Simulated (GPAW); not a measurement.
# RuBr2 (1T monolayer): G0W0 on several meshes in GPAW

Wanted: mesh dependence and cost of G0W0 for RuBr2 (1T monolayer).

Calculated with GPAW 26.7.0; LDA and many-body steps on it, plane waves.

This is a report of a sequence of runs, with most program output left out.

## (1) The structure

The cell holds 3 atoms: 1 Ru and 2 Br. Cell: a = 3.688 Å, b = 3.688 Å, c = 14.200 Å, α = 90.0°, β = 90.0°, γ = 120.0°. Vacuum lies along c.

Coordinates:

```cif
data_structure
_symmetry_space_group_name_H-M 'P 1'
_symmetry_Int_Tables_number 1
_cell_length_a 3.6879
_cell_length_b 3.6879
_cell_length_c 14.2000
_cell_angle_alpha 90.000
_cell_angle_beta 90.000
_cell_angle_gamma 120.000
_cell_volume 167.25
loop_
_atom_site_label
_atom_site_type_symbol
_atom_site_fract_x
_atom_site_fract_y
_atom_site_fract_z
_atom_site_occupancy
Ru1 Ru 0.00000 0.00000 0.50000 1
Br2 Br 0.33333 0.66667 0.59027 1
Br3 Br 0.66667 0.33333 0.40973 1
```

The structure was relaxed with LDA. The runs that relaxed it are not among those shown.

## (2) Empty states on the mesh, 9×9×1 mesh, 281 bands

This step: GPAW 26.7.0; DFT, LDA, plane waves, PAW.

The sums over transitions need many empty states on a uniform mesh; this step solves for them.

run.py

```python
import json
import numpy as np
from gpaw.mpi import world
from gpaw import GPAW

calc = GPAW('gs.gpw').fixed_density(kpts={'size': (9, 9, 1), 'gamma': True},
    parallel={'domain': 1, 'band': 1},
    txt='nscf.txt')
calc.diagonalize_full_hamiltonian(nbands=281)
calc.write('full.gpw', mode='all')
res = {}
kpts = calc.get_ibz_k_points()
res['kpts'] = kpts
res['eigenvalues'] = [calc.get_eigenvalues(kpt=k) for k in range(len(kpts))]
res['n_electrons'] = calc.get_number_of_electrons()

if world.rank == 0:
    with open('result.json', 'w') as f:
        json.dump(res, f, default=lambda x: x.tolist())
```

Started as:

```console
$ mpirun -n 8 gpaw python run.py
```

Run time: 2.1 min. Hardware: 8 MPI ranks of Arm Neoverse V2, shared host; peak memory 7.9 GiB; 15 min of CPU time.

This step gave:

| Item | Value |
| --- | --- |
| gap | 1.024 eV |
| k of the valence top | 0.2222, 0, 0 |
| k of the conduction bottom | 0.2222, 0, 0 |
| least direct gap | 1.024 eV |
| k points computed | 12 |
| lowest point of the top converged band, above the valence top | 76.5581 eV |

On this mesh the gap is 1.024 eV.

## (3) 9×9×1

G0W0 replaces the xc potential by the self-energy, built once from these orbitals. Only a window of levels is corrected, while the sums run over the empty bands that the input names.

This step: G0W0 on LDA, plane waves, PAW.

run.py

```python
import json
import numpy as np
from gpaw.mpi import world
from gpaw.response.g0w0 import G0W0

gw = G0W0('full.gpw',
    filename='gw',
    kpts=[0, 3],
    bands=(13, 17),
    ecut=48,
    nbands=126,
    truncation='2D',
    integrate_gamma='sphere',
    q0_correction=True,
    frequencies={'type': 'nonlinear', 'domega0': 0.15, 'omega2': 15.0},
    eta=0.1,
    nblocksmax=True)
gw.calculate()
res = {mode: {k: v for k, v in r.items() if k != 'sigma_eskwn'}
       for mode, r in gw.all_results.items()}

if world.rank == 0:
    with open('result.json', 'w') as f:
        json.dump(res, f, default=lambda x: x.tolist())
```

Started as:

```console
$ mpirun -n 8 gpaw python run.py
```

Wall time 1.8 min (8 MPI ranks); peak memory 3.4 GiB.

Numbers from this step:

```
G0W0 gap on the points computed              : 2.326 eV
least direct G0W0 gap on the computed points : 2.326 eV
Z at the valence top                         : 0.6799
Z at the conduction bottom                   : 0.7143
starting gap on the mesh                     : 1.024 eV
k of the valence top                         : 0.2222, 0, 0
k of the conduction bottom                   : 0.2222, 0, 0
```

The gap on the mesh goes from 1.02 eV to 2.33 eV, a correction of +1.30 eV.

## (4) Empty states on the mesh, 6×6×1 mesh, 136 bands

This step: DFT, LDA, plane waves, PAW.

run.py

```python
import json
import numpy as np
from gpaw.mpi import world
from gpaw import GPAW

calc = GPAW('gs.gpw').fixed_density(kpts={'size': (6, 6, 1), 'gamma': True},
    nbands=158,
    convergence={'bands': 136},
    txt='nscf.txt')
calc.write('full.gpw', mode='all')
res = {}
kpts = calc.get_ibz_k_points()
res['kpts'] = kpts
res['eigenvalues'] = [calc.get_eigenvalues(kpt=k) for k in range(len(kpts))]
res['n_electrons'] = calc.get_number_of_electrons()

if world.rank == 0:
    with open('result.json', 'w') as f:
        json.dump(res, f, default=lambda x: x.tolist())
```

Started as:

```console
$ mpirun -n 8 gpaw python run.py
```

It took 21 s on 8 MPI ranks; peak memory 1.5 GiB.

Numbers from this step:

- gap: 1.209 eV
- k of the valence top: 0.1667, 0, 0
- k of the conduction bottom: 0.1667, 0, 0
- least direct gap: 1.209 eV
- k points computed: 7
- lowest point of the top converged band, above the valence top: 44.98 eV

On this mesh the gap is 1.209 eV.

## (5) 6×6×1

This step: G0W0 on LDA, plane waves, PAW.

run.py

```python
import json
import numpy as np
from gpaw.mpi import world
from gpaw.response.g0w0 import G0W0

gw = G0W0('full.gpw',
    filename='gw',
    kpts=[0, 1],
    bands=(13, 17),
    ecut=48,
    nbands=126,
    truncation='2D',
    integrate_gamma='sphere',
    q0_correction=True,
    frequencies={'type': 'nonlinear', 'domega0': 0.15, 'omega2': 15.0},
    eta=0.1,
    nblocksmax=True)
gw.calculate()
res = {mode: {k: v for k, v in r.items() if k != 'sigma_eskwn'}
       for mode, r in gw.all_results.items()}

if world.rank == 0:
    with open('result.json', 'w') as f:
        json.dump(res, f, default=lambda x: x.tolist())
```

Started as:

```console
$ mpirun -n 8 gpaw python run.py
```

The job ended after 32 s (8 MPI ranks; peak memory 2.5 GiB).

This step gave:

- G0W0 gap on the points computed: 2.578 eV
- least direct G0W0 gap on the computed points: 2.578 eV
- Z at the valence top: 0.6840
- Z at the conduction bottom: 0.7102
- starting gap on the mesh: 1.209 eV
- k of the valence top: 0.1667, 0, 0
- k of the conduction bottom: 0.1667, 0, 0

Against G0W0 in GPAW (9×9×1 mesh, 126 bands, screening to 48 eV, full frequency, Hilbert transform), the gap moves by +0.251 eV.

## (6) Side by side

Times are wall times on 8 MPI ranks of Arm Neoverse V2, shared host, good to a factor of about two.

```tsv
run	mesh	bands	screening cutoff (eV)	DFT gap (eV)	gap on the mesh (eV)	direct (eV)	time
9×9×1	9×9×1	126	48	1.024	2.326	2.326	1.8 min
6×6×1	6×6×1	126	48	1.209	2.578	2.578	32 s
```

## (7) Results

```yaml
9x9x1: 2.326 eV
6x6x1: 2.578 eV
known_limits: not at the basis limit; no spin polarisation; d states lean on the start; no spin-orbit coupling
```

6×6×1: +0.251 eV against 9×9×1, +0.186 eV of it in the start. Bands and cutoff are finite, so the gap is not at the basis limit. The miss can reach some tenths of an eV and take either sign; the mesh is an error of its own. These stock PAW sets were not made for GW; the filled d or f shell of Br lies in the frozen core, which bears on start and correction. In the G0W0 runs levels were corrected at 2 k points alone, so a gap called «on the mesh» is the least over those, and an edge elsewhere would be missed. The runs have no spin polarisation. For a closed low-spin shell that is the natural state; where a d or f shell is open it is a constraint, and the gap is then not the crystal's own. With d states at the gap, one-shot GW leans hard on its start. The many-body steps are scalar-relativistic: spin-orbit coupling is not in them.

[Paths, hosts, dates, memory and timing lines, banners, echoed tables and standing remarks are left out of the program output.]

[Logs are printed without paths, hosts, clocks, repeated set-up lines and the standing remarks that a program may print on its own settings, such as how far it seeks lower states.]

[Runs of the session that timed out or met a known fault of the program may be left out.]

[Hosts, paths, dates, database ids (printed as entryN), source tags and the programs' standing remarks are cut or masked in the printed files.]
